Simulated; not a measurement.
**TaAgPt in the AlB2 type: phonon-mediated transition temperature**

What Tc do the phonons of TaAgPt in the AlB2 type give, and how does it depend on μ*? The cell shown first is a relaxed one, from steps not shown here.

Method: DFT PBE, scalar-relativistic, plane waves, PAW; PAW set soft_1.

The structure was built from a prototype and need not be the compound's stable phase.

## 1. The cell after earlier relaxation steps

It takes space group P-6m2 (No. 187, hexagonal). The conventional cell has a = 4.572 Å, b = 4.572 Å, c = 2.768 Å, α = 90.00°, β = 90.00°, γ = 120.00°. Nearest to Ta lie 2 Ta at 2.77 Å and 6 Pt at 2.98 Å and 6 Ag at 2.98 Å. Nearest to Ag lie 3 Pt at 2.64 Å and 2 Ag at 2.77 Å and 6 Ta at 2.98 Å. Nearest to Pt lie 3 Ag at 2.64 Å and 2 Pt at 2.77 Å and 6 Ta at 2.98 Å. Farther neighbours are not listed.

Coordinates:

```cif
data_structure
_symmetry_space_group_name_H-M 'P-6m2'
_symmetry_Int_Tables_number 187
_cell_length_a 4.5725
_cell_length_b 4.5725
_cell_length_c 2.7683
_cell_angle_alpha 90.000
_cell_angle_beta 90.000
_cell_angle_gamma 120.000
_cell_volume 50.12
loop_
_atom_site_label
_atom_site_type_symbol
_atom_site_symmetry_multiplicity
_atom_site_Wyckoff_symbol
_atom_site_fract_x
_atom_site_fract_y
_atom_site_fract_z
_atom_site_occupancy
Ta1 Ta 1 a 0.00000 0.00000 0.00000 1
Ag1 Ag 1 d 0.33333 0.66667 0.50000 1
Pt1 Pt 1 f 0.66667 0.33333 0.50000 1
```

## 2. Coupling and resistivity: q 3×3×3, k 6×6×9, scattering 8×8×12

The run that gives the couplings also evaluates McMillan's and Allen and Dynes's formulas and, where asked, the Eliashberg equations, over a range of μ*.

input.yaml

```yaml
crystal:
  lattice:
    - [4.5724661464, 3.4644e-06, 0.0]
    - [-2.2862360734, 3.9598701085, 0.0]
    - [0.0, 0.0, 2.7682543969]
  atoms:
    - { symbol: Ta, position: [0.0, 0.0, 0.0] }
    - { symbol: Ag, position: [0.3333333333, 0.6666666667, 0.5] }
    - { symbol: Pt, position: [0.6666666667, 0.3333333333, 0.5] }
kpoints:
  mp_grid: { grid: [6, 6, 9] }
hamiltonian:
  xc: pbe
  pseudopotentials: { kind: paw, paw: { folder: soft_1 } }
scf:
  occupations: { method: methfessel_paxton, width: 0.2 }
output:
  eigenvalues: true
phonons:
  method: dfpt
  qmesh: [3, 3, 3]
  temperatures: { t_max: 1000, t_step: 50 }
  qpath:
    path:
      - [[0.0, 0.0, 0.0], [0.5, 0.0, 0.0], [0.33333333, 0.33333333, 0.0], [0.0, 0.0, 0.0], [0.0, 0.0, 0.5], [0.5, 0.0, 0.5], [0.33333333, 0.33333333, 0.5], [0.0, 0.0, 0.5]]
      - [[0.5, 0.0, 0.5], [0.5, 0.0, 0.0]]
      - [[0.33333333, 0.33333333, 0.5], [0.33333333, 0.33333333, 0.0]]
    npoints: 10
  electrical_resistivity:
    mesh: [8, 8, 12]
    temperatures: [20.0, 50.0, 77.0, 100.0, 150.0, 200.0, 300.0, 400.0, 600.0, 800.0]
  superconductivity: { mesh: [8, 8, 12] }
```

On the command line:

```bash
$ dft run input.yaml --threads 4 --pin off --max-ram 12288MiB --backend cpu --events-out ev --progress --plain --runs-dir out
```

Numbers of over 12 decimals in the logs are rounded to 6 here.

What it wrote:

```text
Warning: phonons: the dynamical matrix that this run interpolates holds no multipole term above the dipole-dipole one, and a site of this crystal is no centre of inversion, so its interpolated transverse optical and acoustic branches and sound speeds can stay off near Gamma, and the density of states and the thermodynamics with them. What a run solves at a wave vector of phonons.qpoints, Gamma apart, where the deck admits one, is free of this, and under fd what a larger phonons.supercell samples
Engine: dft, aarch64-unknown-linux-gnu
Pseudopotentials: kind: paw
Pseudopotential: Ta, paw, valence charge 13, recommended cutoff 420 eV (normal), soft_1/Ta.paw
Pseudopotential: Ag, paw, valence charge 19, recommended cutoff 420 eV (normal), soft_1/Ag.paw
Pseudopotential: Pt, paw, valence charge 18, recommended cutoff 420 eV (normal), soft_1/Pt.paw
Functional definition: PBE
  parameter kappa = 0.804
  parameter beta = 0.066725
  exchange = pbe_x(kappa = kappa, mu = beta*pi^2/3)
  correlation = pbe_c(beta = beta)
Crystal: 3 atoms, lattice volume = 50.123 Å³
Basis set: ecut = 420 eV, 963 PW (Γ), exchange–correlation on 64×64×40 points (8 copies of the dense FFT grid, shifted against one another)
Bands: 30, of which v1, the nominal top of the filled ones, is band 25 counted from 1 (24 counted from 0)
Symmetry: 12 space group operations
k-points: 35 of 324 (time reversal used)
Non-local potential: Ta, projectors of the file, l = 0: 3, l = 1: 2, l = 2: 2, l = 3: 1
Non-local potential: Ag, projectors of the file, l = 0: 3, l = 1: 2, l = 2: 2, l = 3: 1
Non-local potential: Pt, projectors of the file, l = 0: 3, l = 1: 2, l = 2: 2, l = 3: 1
PAW form: soft (Blöchl's): semilocal exchange-correlation on the pseudo side does not see the compensation charge
PAW one-centre angular grid: Ta, 590 points (default); XC on 64 Gauss nodes
PAW one-centre angular grid: Ag, 590 points (default); XC on 64 Gauss nodes
PAW one-centre angular grid: Pt, 590 points (default); XC on 64 Gauss nodes
Initial density: superposition of atomic densities (chi_scale 0.1, normalization cell, long waves kept (reshape's long-wave potential 0.00 eV rms))
Initial wavefunctions: pseudopotential atomic-orbital guess
Functional: x = pbe(κ = 0.804, μ = 0.219515), c = pbe(β = 0.066725)
SCF iter   1: F=—  HF=-30056.173755 eV  |F-HF|=—  |Δ(HF+E_count)|=         —  Δρ=2.51e-1  dr2=7.12e1  ethr=3.10e-3  ⟨swp⟩=4.2  Hψ=3399  notcnv=0
preconditioner: auto → none  [metal: Δε(μ)=0.002 eV  Ē_g=5.925 eV  σ=0.200 eV  W_gap=0.01  n_scr=8 (ndim 8)  ℏωp=26.7 eV  f_vac=0.000  D(μ)=4.44/eV (n_scr^D=56)  sad-step TF]
SCF iter   2: F=—  HF=-30053.139756 eV  |F-HF|=—  |Δ(HF+E_count)|=    3.03e0  S|Δr|=    0.00e0  Δρ=1.88e-1  dr2=4.31e1  ethr=3.10e-3  ⟨swp⟩=2.2  Hψ=1902  notcnv=0  defer=2
SCF iter   3: F=—  HF=-30049.286271 eV  |F-HF|=—  |Δ(HF+E_count)|=    3.85e0  S|Δr|=    0.00e0  Δρ=5.07e-2  dr2=2.10e0  ethr=3.10e-3  ⟨swp⟩=2.8  Hψ=1850  notcnv=0  defer=2
SCF iter   4: F=—  HF=-30049.008908 eV  |F-HF|=—  |Δ(HF+E_count)|=   2.77e-1  S|Δr|=    0.00e0  Δρ=1.66e-2  dr2=2.54e-1  ethr=3.10e-3  ⟨swp⟩=2.1  Hψ=1885  notcnv=0  defer=12
SCF iter   5: F=—  HF=-30048.977477 eV  |F-HF|=—  |Δ(HF+E_count)|=   3.14e-2  S|Δr|=    0.00e0  Δρ=3.31e-3  dr2=7.31e-3  ethr=5.09e-4  ⟨swp⟩=2.1  Hψ=1433  notcnv=0  defer=12
SCF iter   6: F=—  HF=-30048.976536 eV  |F-HF|=—  |Δ(HF+E_count)|=   9.41e-4  S|Δr|=    0.00e0  Δρ=5.22e-4  dr2=8.15e-5  ethr=1.46e-5  ⟨swp⟩=2.1  Hψ=1459  notcnv=0  defer=11
SCF iter   7: F=—  HF=-30048.976512 eV  |F-HF|=—  |Δ(HF+E_count)|=   2.41e-5  S|Δr|=    0.00e0  Δρ=9.15e-5  dr2=4.36e-6  ethr=1.63e-7  ⟨swp⟩=2.1  Hψ=1679  notcnv=0  defer=11
SCF iter   8: F=—  HF=-30048.976523 eV  |F-HF|=—  |Δ(HF+E_count)|=   1.08e-5  S|Δr|=    0.00e0  Δρ=1.46e-5  dr2=5.28e-8  ethr=8.71e-9  ⟨swp⟩=2.4  Hψ=1618  notcnv=0  defer=11
SCF iter   9: F=—  HF=-30048.976523 eV  |F-HF|=—  |Δ(HF+E_count)|=   1.48e-8  S|Δr|=    0.00e0  Δρ=4.63e-6  dr2=8.80e-9  ethr=1.06e-10  ⟨swp⟩=2.0  Hψ=1751  notcnv=0  defer=11
SCF iter  10: F=—  HF=-30048.976523 eV  |F-HF|=—  |Δ(HF+E_count)|=  6.69e-10  S|Δr|=    0.00e0  Δρ=6.21e-7  dr2=1.48e-10  ethr=1.76e-11  ⟨swp⟩=2.0  Hψ=1464  notcnv=0  defer=11
[...]
SCF 1 converged in 11 iterations: F = -30048.976523 eV  dr2 = 1.98e-12
  greatest PAW one-centre occupation: 1.002 electrons in one spin orbital (limit 2), on the Ag atom at site 1 (counted from 0), in its partial waves of l = 0
Initial density: read from a saved state, or passed on in memory by an earlier SCF of this step, an earlier step, the calling program or the single point that the run made first
[...]
eigensolver tolerance schedule: the retry pair's looser diagonalisation over-reported the residual by 840060.20 of it (diagonalisation noise at an unbounded share of the residual, at the tolerance the schedule requests for it); recorded, not acted on — ethr = c·dr2/N_el stays at c = 1.0e-1
preconditioner: auto → none  [metal: Δε(μ)=0.034 eV  Ē_g=6.747 eV  σ=0.200 eV  W_gap=0.14  n_scr=8 (ndim 8)  ℏωp=26.7 eV  f_vac=0.000  D(μ)=1.29/eV (n_scr^D=6)]
[...]
SCF 2 converged in 2 iterations: F = -30048.976523 eV  dr2 = 3.95e-12
phonons: the bands overlap, so this run is a metal and interpolates without the dipole-dipole term. If the crystal is really an insulator or semiconductor, its LO-TO splitting is missing
NSCF: frozen V_eff on 35 k-points
NSCF: frozen V_eff on 100 k-points
DFPT response loops at q = (0, 0, 0) (fractional): preconditioner auto → Kerker (q_TF=auto, 2.727 Å⁻¹) (partly filled bands, converged f_vac=0.000); β = 1.00, the filter's whole step (`scf.mixing.beta` (0.50) is not read by the response loops under this deck's `scf.mixing.preconditioner`; to damp them name `kerker` or `kerker_dos`, under which they read `scf.mixing.beta`, and type it under 1.00, their step now; both keys bind the ground state too); Broyden in place of MSR1
NSCF: frozen V_eff on 360 k-points
DFPT response loops at q = (0, 0, 0.333333) (fractional): mixed as the last ones told, above
NSCF: frozen V_eff on 360 k-points
DFPT response loops at q = (0, 0.333333, 0) (fractional): mixed as the last ones told, above
NSCF: frozen V_eff on 648 k-points
DFPT response loops at q = (0, 0.333333, 0.333333) (fractional): mixed as the last ones told, above
NSCF: frozen V_eff on 360 k-points
DFPT response loops at q = (0.333333, 0.333333, 0) (fractional): mixed as the last ones told, above
NSCF: frozen V_eff on 648 k-points
DFPT response loops at q = (0.333333, 0.333333, 0.333333) (fractional): mixed as the last ones told, above
[...]
50.00      3.1953e0              no      3.8239e0      3.8239e0      1.9380e0        3.5648e0          3.2747e0
     77.00      6.4853e0              no      7.5866e0      7.5866e0      4.2826e0        6.8702e0          6.5333e0
    100.00      9.2080e0              no      1.0698e1      1.0698e1      6.2279e0        9.6322e0          9.2417e0
    150.00      1.4872e1              no      1.7190e1      1.7190e1      1.0235e1        1.5454e1          1.4892e1
    200.00      2.0381e1              no      2.3523e1      2.3523e1      1.4097e1        2.1182e1          2.0398e1
    300.00      3.1365e1              no      3.6200e1      3.6200e1      2.1696e1        3.2771e1          3.1392e1
    400.00      4.2472e1              no      4.9085e1      4.9085e1      2.9244e1        4.4682e1          4.2528e1
    600.00      6.4728e1              no      7.5103e1      7.5103e1      4.3977e1        6.8718e1          6.4899e1
    800.00      8.6440e1              no      1.0071e2      1.0071e2      5.7910e1        9.2259e1          8.6785e1
  mean free path at 20 K (of a tensor a third of its trace): 469 nm by what each carries, 355 by the Fermi surface alone
  Hall coefficient in a weak field at 20 K (a third of the trace): 3.535e-10 m³/C (how far it moves between the two finest meshes is not known); by each state's relaxation time: 3.567e-10 m³/C; by a constant relaxation time: 2.569e-10 m³/C
  mean free path at 50 K (of a tensor a third of its trace): 39.7 nm by what each carries, 33.1 by the Fermi surface alone
  Hall coefficient in a weak field at 50 K (a third of the trace): 3.488e-10 m³/C (how far it moves between the two finest meshes is not known); by each state's relaxation time: 3.383e-10 m³/C; by a constant relaxation time: 2.568e-10 m³/C
  mean free path at 77 K (of a tensor a third of its trace): 18.4 nm by what each carries, 16.1 by the Fermi surface alone
  Hall coefficient in a weak field at 77 K (a third of the trace): 3.431e-10 m³/C (how far it moves between the two finest meshes is not known); by each state's relaxation time: 3.298e-10 m³/C; by a constant relaxation time: 2.567e-10 m³/C
  mean free path at 100 K (of a tensor a third of its trace): 12.8 nm by what each carries, 11.3 by the Fermi surface alone
  Hall coefficient in a weak field at 100 K (a third of the trace): 3.405e-10 m³/C (how far it moves between the two finest meshes is not known); by each state's relaxation time: 3.266e-10 m³/C; by a constant relaxation time: 2.564e-10 m³/C
  mean free path at 150 K (of a tensor a third of its trace): 7.82 nm by what each carries, 6.96 by the Fermi surface alone
  Hall coefficient in a weak field at 150 K (a third of the trace): 3.380e-10 m³/C (how far it moves between the two finest meshes is not known); by each state's relaxation time: 3.240e-10 m³/C; by a constant relaxation time: 2.558e-10 m³/C
  mean free path at 200 K (of a tensor a third of its trace): 5.69 nm by what each carries, 5.08 by the Fermi surface alone
  Hall coefficient in a weak field at 200 K (a third of the trace): 3.373e-10 m³/C (how far it moves between the two finest meshes is not known); by each state's relaxation time: 3.234e-10 m³/C; by a constant relaxation time: 2.553e-10 m³/C
  mean free path at 300 K (of a tensor a third of its trace): 3.70 nm by what each carries, 3.30 by the Fermi surface alone
  Hall coefficient in a weak field at 300 K (a third of the trace): 3.379e-10 m³/C (how far it moves between the two finest meshes is not known); by each state's relaxation time: 3.244e-10 m³/C; by a constant relaxation time: 2.550e-10 m³/C
  mean free path at 400 K (of a tensor a third of its trace): 2.74 nm by what each carries, 2.44 by the Fermi surface alone
  Hall coefficient in a weak field at 400 K (a third of the trace): 3.397e-10 m³/C (how far it moves between the two finest meshes is not known); by each state's relaxation time: 3.265e-10 m³/C; by a constant relaxation time: 2.550e-10 m³/C
  mean free path at 600 K (of a tensor a third of its trace): 1.81 nm by what each carries, 1.60 by the Fermi surface alone
  Hall coefficient in a weak field at 600 K (a third of the trace): 3.436e-10 m³/C (how far it moves between the two finest meshes is not known); by each state's relaxation time: 3.310e-10 m³/C; by a constant relaxation time: 2.554e-10 m³/C
  mean free path at 800 K (of a tensor a third of its trace): 1.36 nm by what each carries, 1.20 by the Fermi surface alone
  Hall coefficient in a weak field at 800 K (a third of the trace): 3.475e-10 m³/C (how far it moves between the two finest meshes is not known); by each state's relaxation time: 3.354e-10 m³/C; by a constant relaxation time: 2.565e-10 m³/C
  the resistivity times a path that all electrons share, by the Fermi surface of the deck's mesh alone (a third of the trace): 1.040e-15 Ω·m²
  not converged in the mesh (λ; λ_tr; the resistivity at 20 K by 71.91 %; the resistivity at 50 K by 47.89 %; the resistivity at 77 K by 44.16 %; the resistivity at 100 K by 42.89 %; the resistivity at 150 K by 41.72 %; the resistivity at 200 K by 41.09 %; the resistivity at 300 K by 39.92 %; the resistivity at 400 K by 38.71 %; the resistivity at 600 K by 37.63 %; the resistivity at 800 K by 36.59 %): between neighb [...]
  vibrations of 27 cells: unjudged by the run; compare a larger repeat
  the changes of the potential over all sites missed a rigid shift's by 0.00 % (the site terms' by 0.06 %)
--- Superconductivity: potentials and phonons of a 3×3×3 supercell ---
           mesh         λ    ħω_log (meV)  μ* declared at (meV)
         8×8×12    0.7584           7.955               10.453
          4×4×6    1.1150           5.962                9.273
  λ by the species' shares of the modes' patterns: Ta 0.3543, Ag 0.1142, Pt 0.2899
  with the Fermi level up to 28.0 meV (the hardest mode) off, states and modes as they are: density of states 0.8542 to 0.9253 /eV of one spin and cell, λ 0.7313 to 0.7755
  transition temperature on the deck's mesh (K), isotropic and anisotropic, restricted to the Fermi surface (FSR) and over the full bandwidth (FBW), and the last with the density of states resolved in a narrower window:
        μ*   McMillan   Allen–Dynes      iso. FSR      iso. FBW    aniso. FSR    aniso. FBW  narrow window
      0.08      4.433         4.658         4.346         4.305         4.525         4.486          4.489
      0.10      3.864         4.042         3.670         3.636         3.843         3.807          3.810
      0.12      3.322         3.461         3.055         3.028         3.222         3.190          3.191
      0.13      3.062         3.185         2.771         2.747         2.935         2.904          2.905
      0.14      2.811         2.918         2.503         2.482         2.663         2.634          2.635
      0.16      2.334         2.416         2.013         1.997         2.166         2.140          2.140
      0.20      1.499         1.544         1.219         1.211         1.356         1.337          1.336
  isotope coefficients −∂ln Tc/∂ln M under μ* = 0.13, the force constants as they are, of the isotropic transitions restricted to the Fermi surface and over the full bandwidth: Ta 0.176 and 0.175, Ag 0.054 and 0.054, Pt 0.186 and 0.185
  gaps at the Fermi level over the full bandwidth under μ* = 0.1, 0.952 K: 0.375 to 0.783 meV
  gaps at the Fermi level over the full bandwidth under μ* = 0.13, 0.726 K: 0.262 to 0.597 meV
  gaps at the Fermi level over the full bandwidth under μ* = 0.16, 0.535 K: 0.174 to 0.441 meV
  not converged in the mesh (λ, the transition temperature): between neighbouring meshes, the two finest first, λ moves by 47.02 % and the anisotropic transition temperature over the full bandwidth at μ* = 0.13 by 69.71 %; converged means that the two finest part by at most 2.00 % and 5.00 %
  vibrations of 27 cells: unjudged by the run; compare a larger repeat
  the changes of the potential over all sites missed a rigid shift's by 0.00 % (the site terms' by 0.06 %)
[key lines of the parts left out:]
SCF converged after 11 iterations
Free energy (F): -30048.976523 eV
Fermi energy:    19.771726 eV
```

Run time: 8.4 min. Hardware: 4 threads of Arm Neoverse V1, shared host; peak memory 2.2 GiB; 33 min of CPU time.

This step gave:

```yaml
volume_per_atom: 16.71 Å³/atom
metallic_on_mesh: yes
gap_on_the_k_mesh: 0 eV
zero_point_energy: 0.06883 eV/cell
share_of_imaginary_modes_in_the_plain_interpolation_between_solved_wavevectors: 0
highest_frequency_solved_or_plainly_interpolated: 226.6 cm⁻¹
debye_temperature_second_moment: 253 K
resistivity_at_300_k: 31.37 μΩ cm, mean of the axes
coupling_constant_lambda: 0.7584
density_of_states_at_the_fermi_level: 0.8891 states/eV a spin and cell
log_mean_phonon_energy_omega_log: 7.955 meV
transport_coupling_constant_lambda_tr: 0.7432, 0.7432, 0.8807 (xx, yy, zz)
drude_plasma_energy: 4.892, 4.892, 6.744 eV (xx, yy, zz)
resistivity_times_mean_free_path: 12.12, 12.12, 6.936 × 10⁻¹⁶ Ω m² (xx, yy, zz)
second_moment_phonon_energy_omega: 10.45 meV
```

Transition temperatures:

```tsv
μ*	McMillan Tc (K)	Allen–Dynes Tc (K)	isotropic Fermi-surface Tc (K)	isotropic full bandwidth Tc (K)	anisotropic Fermi-surface Tc (K)	anisotropic full bandwidth Tc (K)	anisotropic narrow window Tc (K)
0.08	4.43	4.66	4.35	4.31	4.53	4.49	4.49
0.1	3.86	4.04	3.67	3.64	3.84	3.81	3.81
0.12	3.32	3.46	3.06	3.03	3.22	3.19	3.19
0.13	3.06	3.18	2.77	2.75	2.93	2.9	2.91
0.14	2.81	2.92	2.5	2.48	2.66	2.63	2.63
0.16	2.33	2.42	2.01	2	2.17	2.14	2.14
0.2	1.5	1.54	1.22	1.21	1.36	1.34	1.34
```

(Continued in part 2 of 2.)

[Logs are printed without paths, hosts, clocks, repeated set-up lines and the standing remarks that a program may print on its own settings, such as how far it seeks lower states.]

[Hosts, paths, dates, database ids (printed as entryN), source tags and the programs' standing remarks are cut or masked in the printed files.]
